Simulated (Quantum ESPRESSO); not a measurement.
# 1T-ZrSSe, 2 layers, AA stacking: a series in the field along the normal, part 3 of 4

Wanted: a table for 1T-ZrSSe, 2 layers, AA stacking against the field along the normal, and what can be fitted to it.

Quantum ESPRESSO 7.5; plane-wave DFT, PBE, GBRV ultrasoft pseudopotentials.

So far. Step 2 (Relaxing cell and ions of the reference):  The last row is no step: it is a fresh SCF in the final cell with a new plane-wave basis, +0 meV from the row before.

## 5. Band structure, 0 V/Å

Bands along a path place the edges.

File m0.bands.in:

```
&control
  prefix = 'm0.bands'
  outdir = './out'
  pseudo_dir = './pseudo'
  calculation = 'bands'
  tefield = .true.
  dipfield = .true.
/
&system
  ibrav = 0
  nat = 6
  ntyp = 3
  ecutwfc = 40
  ecutrho = 200
  occupations = 'smearing'
  smearing = 'fd'
  degauss = 0.002
  edir = 3
  emaxpos = 0.97
  eopreg = 0.04
  eamp = 0.0
  nbnd = 30
/
&electrons
  conv_thr = 1e-07
  mixing_beta = 0.4
  electron_maxstep = 120
  mixing_mode = 'local-TF'
/
ATOMIC_SPECIES
  Se  78.9710  se_pbe_v1.uspp.F.UPF
  Zr  91.2240  zr_pbe_v1.uspp.F.UPF
  S   32.0600  s_pbe_v1.4.uspp.F.UPF
CELL_PARAMETERS angstrom
  3.69536516100000 0.00000000000000 0.00000000000000
  -1.84768258000000 3.20028010600000 0.00000000000000
  0.00000000000000 0.00000000000000 26.80451556000000
ATOMIC_POSITIONS crystal
  Se  0.666666666700 0.333333333300 0.332384497300
  Zr  0.000000000000 0.000000000000 0.393953683500
  S   0.333333333300 0.666666666700 0.446244078400
  Se  0.666666666700 0.333333333300 0.553825962100
  Zr  0.000000000000 0.000000000000 0.615228410100
  S   0.333333333300 0.666666666700 0.667582101300
K_POINTS crystal_b
4
  0.0000000000 0.0000000000 0.0000000000 10
  0.5000000000 0.0000000000 0.0000000000 10
  0.3333333333 0.3333333333 0.0000000000 10
  0.0000000000 0.0000000000 0.0000000000 1
```

The run is started by

```bash
$ cp -r out/m0.scf.save out/m0.bands.save
$ cp out/m0.scf.xml out/m0.bands.xml
$ OMP_NUM_THREADS=1 mpirun -n 4 pw.x -nk 4 -in m0.bands.in > m0.bands.out
```

What it wrote:

```text
[banner, memory and clock lines left out]
Program PWSCF v.7.5 starts

          URL

     Presently no symmetry can be used with electric field

     Atomic positions and unit cell read from directory:
     ./out/m0.bands.save/

     G-vector sticks info

     bravais-lattice index     =            0
     lattice parameter (alat)  =       6.9832  a.u.
     unit-cell volume          =    2139.1927 (a.u.)^3
     number of atoms/cell      =            6
     number of atomic types    =            3
     number of electrons       =        48.00
     number of Kohn-Sham states=           30
     kinetic-energy cutoff     =      40.0000  Ry
     charge density cutoff     =     200.0000  Ry
     Exchange-correlation=  SLA  PW   PBX  PBC
                           (   1   4   3   4   0   0   0)

     celldm(1)=   6.983228  celldm(2)=   0.000000  celldm(3)=   0.000000
     celldm(4)=   0.000000  celldm(5)=   0.000000  celldm(6)=   0.000000

     crystal axes: (cart. coord. in units of alat)
               a(1) = (   1.000000   0.000000   0.000000 )
               a(2) = (  -0.500000   0.866025   0.000000 )
               a(3) = (   0.000000   0.000000   7.253550 )

     reciprocal axes: (cart. coord. in units 2 pi/alat)
               b(1) = (  1.000000  0.577350 -0.000000 )
               b(2) = (  0.000000  1.154701  0.000000 )
               b(3) = (  0.000000 -0.000000  0.137864 )

     PseudoPot. # 1 for Se read from file:
     ./pseudo/se_pbe_v1.uspp.F.UPF
     Pseudo is Ultrasoft + core correction, Zval =  6.0
     Generated by new atomic code, or converted to UPF format
     Using radial grid of  877 points,  6 beta functions with:
                l(1) =   0
                l(2) =   0
                l(3) =   1
                l(4) =   1
                l(5) =   2
                l(6) =   2
     Q(r) pseudized with  8 coefficients,  rinner =    1.300   1.300   1.300
                                                       1.300   1.300

     PseudoPot. # 2 for Zr read from file:
     ./pseudo/zr_pbe_v1.uspp.F.UPF
     Pseudo is Ultrasoft + core correction, Zval = 12.0
     Generated by new atomic code, or converted to UPF format
     Using radial grid of  887 points,  6 beta functions with:
                l(1) =   0
                l(2) =   0
                l(3) =   1
                l(4) =   1
                l(5) =   2
                l(6) =   2
     Q(r) pseudized with  6 coefficients,  rinner =    1.200   1.200   1.200
                                                       1.200   1.200

     PseudoPot. # 3 for S  read from file:
     ./pseudo/s_pbe_v1.4.uspp.F.UPF
     Pseudo is Ultrasoft + core correction, Zval =  6.0
     Generated by new atomic code, or converted to UPF format
     Using radial grid of  907 points,  6 beta functions with:
                l(1) =   0
                l(2) =   0
                l(3) =   1
                l(4) =   1
                l(5) =   2
                l(6) =   2
     Q(r) pseudized with  8 coefficients,  rinner =    1.300   1.300   1.300
                                                       1.300   1.300

     atomic species   valence    mass     pseudopotential
     Se                6.00    78.97100     Se( 1.00)
     Zr               12.00    91.22400     Zr( 1.00)
     S                 6.00    32.06000     S ( 1.00)

     No symmetry found

   Cartesian axes

     site n.     atom                  positions (alat units)
         1        Se     tau(   1) = (   0.5000000   0.2886751   2.4109675  )
         2        Zr     tau(   2) = (   0.0000000   0.0000000   2.8575627  )
         3        S      tau(   3) = (   0.0000000   0.5773503   3.2368537  )
         4        Se     tau(   4) = (   0.5000000   0.2886751   4.0172042  )
         5        Zr     tau(   5) = (   0.0000000   0.0000000   4.4625900  )
         6        S      tau(   6) = (   0.0000000   0.5773503   4.8423401  )

     number of k points=    31  Fermi-Dirac smearing, width (Ry)=  0.0020
                       cart. coord. in units 2pi/alat
        k(    1) = (   0.0000000   0.0000000   0.0000000), wk =   0.0645161
        k(    2) = (   0.0500000   0.0288675   0.0000000), wk =   0.0645161
        k(    3) = (   0.1000000   0.0577350   0.0000000), wk =   0.0645161
        k(    4) = (   0.1500000   0.0866025   0.0000000), wk =   0.0645161
        k(    5) = (   0.2000000   0.1154701   0.0000000), wk =   0.0645161
        k(    6) = (   0.2500000   0.1443376   0.0000000), wk =   0.0645161
        k(    7) = (   0.3000000   0.1732051   0.0000000), wk =   0.0645161
        k(    8) = (   0.3500000   0.2020726   0.0000000), wk =   0.0645161
        k(    9) = (   0.4000000   0.2309401   0.0000000), wk =   0.0645161
        k(   10) = (   0.4500000   0.2598076   0.0000000), wk =   0.0645161
        k(   11) = (   0.5000000   0.2886751   0.0000000), wk =   0.0645161
        k(   12) = (   0.4833333   0.3175426   0.0000000), wk =   0.0645161
        k(   13) = (   0.4666667   0.3464102   0.0000000), wk =   0.0645161
        k(   14) = (   0.4500000   0.3752777   0.0000000), wk =   0.0645161
        k(   15) = (   0.4333333   0.4041452   0.0000000), wk =   0.0645161
        k(   16) = (   0.4166667   0.4330127   0.0000000), wk =   0.0645161
        k(   17) = (   0.4000000   0.4618802   0.0000000), wk =   0.0645161
        k(   18) = (   0.3833333   0.4907477   0.0000000), wk =   0.0645161
        k(   19) = (   0.3666667   0.5196152   0.0000000), wk =   0.0645161
        k(   20) = (   0.3500000   0.5484828   0.0000000), wk =   0.0645161
        k(   21) = (   0.3333333   0.5773503   0.0000000), wk =   0.0645161
        k(   22) = (   0.3000000   0.5196152   0.0000000), wk =   0.0645161
        k(   23) = (   0.2666667   0.4618802   0.0000000), wk =   0.0645161
        k(   24) = (   0.2333333   0.4041452   0.0000000), wk =   0.0645161
        k(   25) = (   0.2000000   0.3464102   0.0000000), wk =   0.0645161
        k(   26) = (   0.1666667   0.2886751   0.0000000), wk =   0.0645161
        k(   27) = (   0.1333333   0.2309401   0.0000000), wk =   0.0645161
        k(   28) = (   0.1000000   0.1732051   0.0000000), wk =   0.0645161
        k(   29) = (   0.0666667   0.1154701   0.0000000), wk =   0.0645161
        k(   30) = (   0.0333333   0.0577350   0.0000000), wk =   0.0645161
        k(   31) = (   0.0000000   0.0000000   0.0000000), wk =   0.0645161

     Dense  grid:   102265 G-vectors     FFT dimensions: (  32,  32, 240)

     Smooth grid:    73001 G-vectors     FFT dimensions: (  30,  30, 216)

     The potential is recalculated from file :
     ./out/m0.bands.save/charge-density

     negative rho (up, down):  1.234E-01 0.000E+00

[...]
0.9240   1.0129   2.8926   2.9474   3.0867   3.2666

          k = 0.4000 0.2309 0.0000 (  9152 PWs)   bands (ev):

   -49.0705 -49.0474 -27.2305 -27.2086 -27.0963 -27.0728 -27.0600 -27.0381
   -11.9935 -11.8890 -11.5709 -11.4793  -4.2786  -4.1529  -3.4107  -2.9800
    -2.5649  -2.5387  -2.4733  -2.2279  -1.5332  -0.9557  -0.9259  -0.7650
     0.8419   0.9386   3.0049   3.0432   3.2542   3.3653

          k = 0.4500 0.2598 0.0000 (  9142 PWs)   bands (ev):

   -49.0693 -49.0462 -27.2470 -27.2251 -27.0924 -27.0689 -27.0637 -27.0418
   -11.9618 -11.8815 -11.4899 -11.4100  -4.4395  -4.3616  -3.3278  -2.9158
    -2.5883  -2.4924  -2.4859  -2.3150  -1.6074  -1.0178  -0.9234  -0.7532
     0.7898   0.8900   3.0816   3.1051   3.3865   3.4342

          k = 0.5000 0.2887 0.0000 (  9144 PWs)   bands (ev):

   -49.0688 -49.0457 -27.2527 -27.2308 -27.0910 -27.0675 -27.0650 -27.0430
   -11.9521 -11.8815 -11.4582 -11.3844  -4.4955  -4.4382  -3.2740  -2.8884
    -2.5972  -2.4999  -2.4969  -2.3627  -1.6152  -1.0281  -0.9212  -0.7475
     0.7715   0.8727   3.1089   3.1275   3.4384   3.4604

          k = 0.4833 0.3175 0.0000 (  9147 PWs)   bands (ev):

   -49.0688 -49.0457 -27.2518 -27.2299 -27.0909 -27.0674 -27.0667 -27.0447
   -11.9473 -11.8771 -11.4594 -11.3862  -4.4826  -4.4265  -3.2798  -2.9125
    -2.5964  -2.5045  -2.4742  -2.3553  -1.6073  -1.0402  -0.9820  -0.8116
     0.8205   0.9287   3.1026   3.1210   3.4247   3.4474

          k = 0.4667 0.3464 0.0000 (  9153 PWs)   bands (ev):

   -49.0687 -49.0456 -27.2492 -27.2273 -27.0905 -27.0717 -27.0670 -27.0498
   -11.9332 -11.8643 -11.4630 -11.3917  -4.4440  -4.3916  -3.2966  -2.9742
    -2.5928  -2.4978  -2.4357  -2.3345  -1.5897  -1.1641  -1.0509  -0.9789
     0.9464   1.0728   3.0854   3.1041   3.3840   3.4098

          k = 0.4500 0.3753 0.0000 (  9159 PWs)   bands (ev):

   -49.0684 -49.0453 -27.2449 -27.2230 -27.0899 -27.0798 -27.0664 -27.0579
   -11.9106 -11.8439 -11.4688 -11.4005  -4.3808  -4.3343  -3.3226  -3.0547
    -2.5853  -2.4874  -2.3895  -2.3037  -1.5933  -1.3640  -1.2074  -1.0933
     1.1120   1.2614   3.0608   3.0819   3.3183   3.3523

          k = 0.4333 0.4041 0.0000 (  9151 PWs)   bands (ev):

   -49.0682 -49.0451 -27.2390 -27.2171 -27.0907 -27.0890 -27.0687 -27.0655
   -11.8811 -11.8174 -11.4767 -11.4116  -4.2948  -4.2558  -3.3545  -3.1396
    -2.5780  -2.4839  -2.3400  -2.2649  -1.7291  -1.4677  -1.4400  -1.1586
     1.2934   1.4622   3.0308   3.0555   3.2316   3.2840

          k = 0.4167 0.4330 0.0000 (  9167 PWs)   bands (ev):

   -49.0678 -49.0447 -27.2316 -27.2098 -27.1036 -27.0881 -27.0816 -27.0646
   -11.8468 -11.7865 -11.4869 -11.4238  -4.1895  -4.1571  -3.3884  -3.2197
    -2.5850  -2.5082  -2.2912  -2.2210  -1.9350  -1.6814  -1.4623  -1.2467
     1.4799   1.6573   2.9906   3.0168   3.1342   3.2187

          k = 0.4000 0.4619 0.0000 (  9147 PWs)   bands (ev):

   -49.0675 -49.0444 -27.2229 -27.2010 -27.1180 -27.0961 -27.0872 -27.0637
   -11.8109 -11.7537 -11.4990 -11.4354  -4.0706  -4.0387  -3.4201  -3.2889
    -2.6351  -2.6015  -2.2472  -2.1898  -2.0531  -1.8501  -1.4762  -1.3560
     1.6680   1.8371   2.9278   2.9481   3.0486   3.1706

          k = 0.3833 0.4907 0.0000 (  9149 PWs)   bands (ev):

   -49.0672 -49.0441 -27.2130 -27.1912 -27.1333 -27.1113 -27.0863 -27.0627
   -11.7773 -11.7215 -11.5127 -11.4441  -3.9462  -3.9027  -3.4454  -3.3434
    -2.7759  -2.7507  -2.2290  -2.1653  -2.0325  -1.9330  -1.5143  -1.4762
     1.8554   1.9945   2.8277   2.8682   2.9792   3.1408

          k = 0.3667 0.5196 0.0000 (  9159 PWs)   bands (ev):

   -49.0669 -49.0438 -27.2022 -27.1804 -27.1486 -27.1266 -27.0855 -27.0620
   -11.7504 -11.6932 -11.5262 -11.4488  -3.8256  -3.7573  -3.4599  -3.3817
    -2.9712  -2.9139  -2.2262  -2.1051  -1.9702  -1.9469  -1.6245  -1.5495
     2.0354   2.1196   2.7142   2.8041   2.9082   3.1186

          k = 0.3500 0.5485 0.0000 (  9169 PWs)   bands (ev):

   -49.0668 -49.0437 -27.1909 -27.1691 -27.1630 -27.1409 -27.0850 -27.0615
   -11.7338 -11.6732 -11.5360 -11.4498  -3.7293  -3.6212  -3.4592  -3.4052
    -3.1345  -3.0694  -2.2198  -2.0322  -1.9356  -1.9063  -1.7511  -1.6044
     2.1823   2.2005   2.6255   2.7685   2.8383   3.0989

          k = 0.3333 0.5774 0.0000 (  9171 PWs)   bands (ev):

   -49.0667 -49.0436 -27.1826 -27.1724 -27.1611 -27.1501 -27.0848 -27.0613
   -11.7284 -11.6664 -11.5391 -11.4493  -3.6920  -3.5497  -3.4617  -3.4094
    -3.2047  -3.1408  -2.2164  -1.9774  -1.9299  -1.8857  -1.8149  -1.6325
     2.2194   2.2479   2.6005   2.7615   2.7989   3.0891

          k = 0.3000 0.5196 0.0000 (  9179 PWs)   bands (ev):

   -49.0670 -49.0439 -27.1986 -27.1768 -27.1511 -27.1291 -27.0857 -27.0622
   -11.7473 -11.6836 -11.5404 -11.4589  -3.7834  -3.6964  -3.4679  -3.3795
    -3.0232  -2.9608  -2.2340  -2.1167  -1.9727  -1.8892  -1.6683  -1.5306
     2.1341   2.1654   2.5285   2.7392   2.9920   3.1381

          k = 0.2667 0.4619 0.0000 (  9175 PWs)   bands (ev):

   -49.0680 -49.0449 -27.2071 -27.1853 -27.1256 -27.1036 -27.0886 -27.0650
   -11.7965 -11.7152 -11.5718 -11.5030  -3.8607  -3.7866  -3.4874  -3.2929
    -2.8109  -2.7387  -2.2925  -2.1324  -2.0618  -1.9118  -1.4256  -1.3418
     2.0000   2.0378   2.4176   2.6728   3.2080   3.2373

          k = 0.2333 0.4041 0.0000 (  9173 PWs)   bands (ev):

   -49.0698 -49.0467 -27.2018 -27.1800 -27.1037 -27.0912 -27.0813 -27.0681
   -11.8759 -11.7667 -11.6289 -11.5846  -3.8393  -3.7087  -3.5047  -3.2097
    -2.7295  -2.6167  -2.4150  -2.0462  -1.9653  -1.8770  -1.1640  -1.1130
     1.8691   1.9004   2.3230   2.5764   3.2977   3.3220

          k = 0.2000 0.3464 0.0000 (  9173 PWs)   bands (ev):

   -49.0723 -49.0492 -27.1828 -27.1609 -27.1042 -27.0807 -27.0759 -27.0539
   -12.0082 -11.8639 -11.7054 -11.6387  -3.7810  -3.5131  -3.4482  -3.1386
    -2.8346  -2.5754  -2.3961  -2.0866  -1.7196  -1.6402  -0.9129  -0.8602
     1.7456   1.8136   2.2206   2.4390   3.3224   3.3362

          k = 0.1667 0.2887 0.0000 (  9147 PWs)   bands (ev):

   -49.0753 -49.0522 -27.1525 -27.1307 -27.1128 -27.0892 -27.0569 -27.0349
   -12.1917 -12.0204 -11.7690 -11.6451  -3.7658  -3.4183  -3.2530  -3.1555
    -2.7789  -2.6150  -2.2625  -2.0154  -1.4172  -1.3615  -0.7304  -0.5999
     1.6886   1.7792   2.1139   2.2751   3.1718   3.2878

          k = 0.1333 0.2309 0.0000 (  9123 PWs)   bands (ev):

   -49.0785 -49.0554 -27.1239 -27.1140 -27.1008 -27.0916 -27.0409 -27.0189
   -12.3919 -12.2065 -11.8032 -11.6372  -3.8279  -3.3979  -3.3155  -3.0389
    -2.6366  -2.5773  -1.9321  -1.8083  -1.0705  -1.0214  -0.6733  -0.3799
     1.6932   1.7778   2.0207   2.1086   2.9005   3.1296

          k = 0.1000 0.1732 0.0000 (  9107 PWs)   bands (ev):

   -49.0814 -49.0584 -27.1324 -27.1090 -27.0765 -27.0545 -27.0285 -27.0065
   -12.5777 -12.3847 -11.8230 -11.6248  -3.9968  -3.4392  -3.2431  -2.9811
    -2.5857  -2.5672  -1.4023  -1.3621  -0.7578  -0.6855  -0.6275  -0.2592
     1.7106   1.7595   1.9014   1.9417   2.6171   2.9113

          k = 0.0667 0.1155 0.0000 (  9059 PWs)   bands (ev):

   -49.0839 -49.0608 -27.1401 -27.1166 -27.0432 -27.0212 -27.0196 -26.9977
   -12.7263 -12.5293 -11.8350 -11.6128  -4.1723  -3.5538  -3.0289  -2.8627
    -2.6218  -2.5999  -1.1221  -0.7387  -0.6641  -0.3087  -0.2561  -0.2158
     1.6746   1.6886   1.7275   1.7562   2.3635   2.6716

          k = 0.0333 0.0577 0.0000 (  9053 PWs)   bands (ev):

   -49.0855 -49.0624 -27.1452 -27.1217 -27.0207 -27.0144 -26.9987 -26.9924
   -12.8219 -12.6229 -11.8416 -11.6045  -4.2919  -3.6470  -2.7837  -2.7366
    -2.6657  -2.6389  -1.3380  -0.4127  -0.1395  -0.0543   0.0152   0.1027
     1.5201   1.5445   1.5622   1.5844   2.1802   2.4509

          k = 0.0000 0.0000 0.0000 (  9047 PWs)   bands (ev):

   -49.0861 -49.0630 -27.1470 -27.1235 -27.0127 -27.0127 -26.9907 -26.9907
   -12.8548 -12.6553 -11.8437 -11.6016  -4.3338  -3.6812  -2.6834  -2.6834
    -2.6556  -2.6556  -1.4699  -0.4266   0.1300   0.1300   0.2388   0.2388
     1.4375   1.4375   1.4641   1.4641   2.1191   2.3608

     XML data file, pseudopotentials, collected wavefunctions

                                        0.00s GPU  (     410 calls)
[key lines of the parts left out:]
Dipole field          0.0000 Ry au,
```

It took 53 s on 4 MPI ranks of Arm Neoverse V2, shared host; peak memory 0.47 GiB.

Read from the output:

| Quantity | Value |
| --- | --- |
| valence top, on the run's zero | 0.2388 eV |
| gap by band count | 0.5326 eV |

Band numbers count within the set of bands kept for display. Electronic bands along the path, in eV, zero at the highest filled level of the SCF mesh; v1 is the highest filled band, c1 the lowest empty one:

| point | v4 | v3 | v2 | v1 | c1 | c2 | c3 | c4 |
| --- | --- | --- | --- | --- | --- | --- | --- | --- |
| Γ | -0.11 | -0.11 | 0.00 | 0.00 | 1.20 | 1.20 | 1.23 | 1.23 |
| halfway | -1.06 | -1.03 | -0.89 | -0.69 | 0.94 | 0.99 | 2.34 | 2.40 |
| M | -1.85 | -1.27 | -1.16 | -0.99 | 0.53 | 0.63 | 2.87 | 2.89 |
| halfway | -2.17 | -1.92 | -1.70 | -1.49 | 1.24 | 1.42 | 2.75 | 2.78 |
| K | -2.17 | -2.12 | -2.05 | -1.87 | 1.98 | 2.01 | 2.36 | 2.52 |
| halfway | -1.66 | -1.60 | -0.97 | -0.84 | 1.45 | 1.54 | 1.88 | 2.04 |
| Γ | -0.11 | -0.11 | 0.00 | 0.00 | 1.20 | 1.20 | 1.23 | 1.23 |

Along this path the valence top lies at Γ and the conduction bottom at M.

## 6. Ground state, 0.05 V/Å

File m1.scf.in:

```
&control
  prefix = 'm1.scf'
  outdir = './out'
  pseudo_dir = './pseudo'
  calculation = 'scf'
  tprnfor = .true.
  tefield = .true.
  dipfield = .true.
/
&system
  ibrav = 0
  nat = 6
  ntyp = 3
  ecutwfc = 40
  ecutrho = 200
  occupations = 'smearing'
  smearing = 'fd'
  degauss = 0.002
  edir = 3
  emaxpos = 0.97
  eopreg = 0.04
  eamp = 0.00097235
  nbnd = 30
/
&electrons
  conv_thr = 1e-09
  mixing_beta = 0.4
  electron_maxstep = 120
  mixing_mode = 'plain'
  startingpot = 'file'
/
ATOMIC_SPECIES
  Se  78.9710  se_pbe_v1.uspp.F.UPF
  Zr  91.2240  zr_pbe_v1.uspp.F.UPF
  S   32.0600  s_pbe_v1.4.uspp.F.UPF
CELL_PARAMETERS angstrom
  3.69536516100000 0.00000000000000 0.00000000000000
  -1.84768258000000 3.20028010600000 0.00000000000000
  0.00000000000000 0.00000000000000 26.80451556000000
ATOMIC_POSITIONS crystal
  Se  0.666666666700 0.333333333300 0.332384497300
  Zr  0.000000000000 0.000000000000 0.393953683500
  S   0.333333333300 0.666666666700 0.446244078400
  Se  0.666666666700 0.333333333300 0.553825962100
  Zr  0.000000000000 0.000000000000 0.615228410100
  S   0.333333333300 0.666666666700 0.667582101300
K_POINTS automatic
  12 12 1 0 0 0
```

The run is started by

```bash
$ cp -r out/m0.scf.save out/m1.scf.save
$ OMP_NUM_THREADS=1 mpirun -n 4 pw.x -nk 4 -in m1.scf.in > m1.scf.out
```

What it wrote:

```text
[banner, memory and clock lines left out]
Program PWSCF v.7.5 starts
[...]
number of electrons       =        48.00
     number of Kohn-Sham states=           30
     kinetic-energy cutoff     =      40.0000  Ry
     charge density cutoff     =     200.0000  Ry
[...]
number of k points=    74  Fermi-Dirac smearing, width (Ry)=  0.0020
[...]
Dense  grid:   102265 G-vectors     FFT dimensions: (  32,  32, 240)
[...]
The initial density is read from file :
[...]
negative rho (up, down):  1.234E-01 0.000E+00
[...]
Starting wfcs are   42 randomized atomic wfcs
[...]
negative rho (up, down):  1.235E-01 0.000E+00
[...]
estimated scf accuracy    <       0.00533350 Ry
[...]
negative rho (up, down):  1.234E-01 0.000E+00
[...]
estimated scf accuracy    <       0.08459397 Ry
[...]
negative rho (up, down):  1.234E-01 0.000E+00
[...]
estimated scf accuracy    <       0.00016089 Ry
[...]
negative rho (up, down):  1.234E-01 0.000E+00
[...]
estimated scf accuracy    <       0.00010964 Ry
[...]
negative rho (up, down):  1.234E-01 0.000E+00
[...]
estimated scf accuracy    <       0.00004134 Ry
[...]
negative rho (up, down):  1.234E-01 0.000E+00
[...]
estimated scf accuracy    <       0.00001579 Ry
[...]
negative rho (up, down):  1.234E-01 0.000E+00
[...]
estimated scf accuracy    <       0.00000115 Ry
[...]
negative rho (up, down):  1.234E-01 0.000E+00
[...]
estimated scf accuracy    <       0.00000082 Ry
[...]
negative rho (up, down):  1.234E-01 0.000E+00
[...]
estimated scf accuracy    <       0.00000009 Ry
[...]
negative rho (up, down):  1.234E-01 0.000E+00
[...]
estimated scf accuracy    <       0.00000005 Ry
[...]
negative rho (up, down):  1.234E-01 0.000E+00
[...]
estimated scf accuracy    <       0.00000001 Ry
[...]
negative rho (up, down):  1.234E-01 0.000E+00
[...]
Computed dipole along edir(3) :
        Dipole                0.0666 Ry au,          0.1694 Debye
        Dipole field          0.0004 Ry au,
        E field amplitude [Ha a.u.]:  9.7235E-04
        Potential amp.        0.0565 Ry
        Total length         48.6271 bohr
[...]
the Fermi energy is     0.4999 ev
!    total energy              =    -334.34696523 Ry
     estimated scf accuracy    <          3.6E-10 Ry
     smearing contrib. (-TS)   =      -0.00000009 Ry
     internal energy E=F+TS    =    -334.34696514 Ry
[...]
one-electron contribution =   -2075.28752052 Ry
     hartree contribution      =    1041.68466147 Ry
     xc contribution           =    -111.92874048 Ry
     ewald contribution        =     811.18473790 Ry
     electric field correction =      -0.00010352 Ry
     convergence has been achieved in  12 iterations
     negative rho (up, down):  1.234E-01 0.000E+00
[...]
Total force =     0.006605     Total SCF correction =     0.000047
[...]
```

The job ended after 2.2 min (4 MPI ranks; peak memory 0.81 GiB).

Numbers from this step:

- free energy: -4549.0222 eV
- Fermi energy: 0.4999 eV
- dipole along the normal: 0.03527 e·Å
- valence top, on the run's zero: 0.2400 eV
- conduction bottom, on the run's zero: 0.7787 eV
- gap by band count: 0.5387 eV

[end of part 3 of 4]

[Logs are printed without paths, hosts, clocks, repeated set-up lines and the standing remarks that a program may print on its own settings, such as how far it seeks lower states.]

[Hosts, paths, dates, database ids (printed as entryN), source tags and the programs' standing remarks are cut or masked in the printed files.]

[Maps of the electrostatic potential energy from the unnamed code leave out the sawtooth potential of an applied field or a dipole correction, so their vacuum need not be flat; planar profiles and work functions include it.]
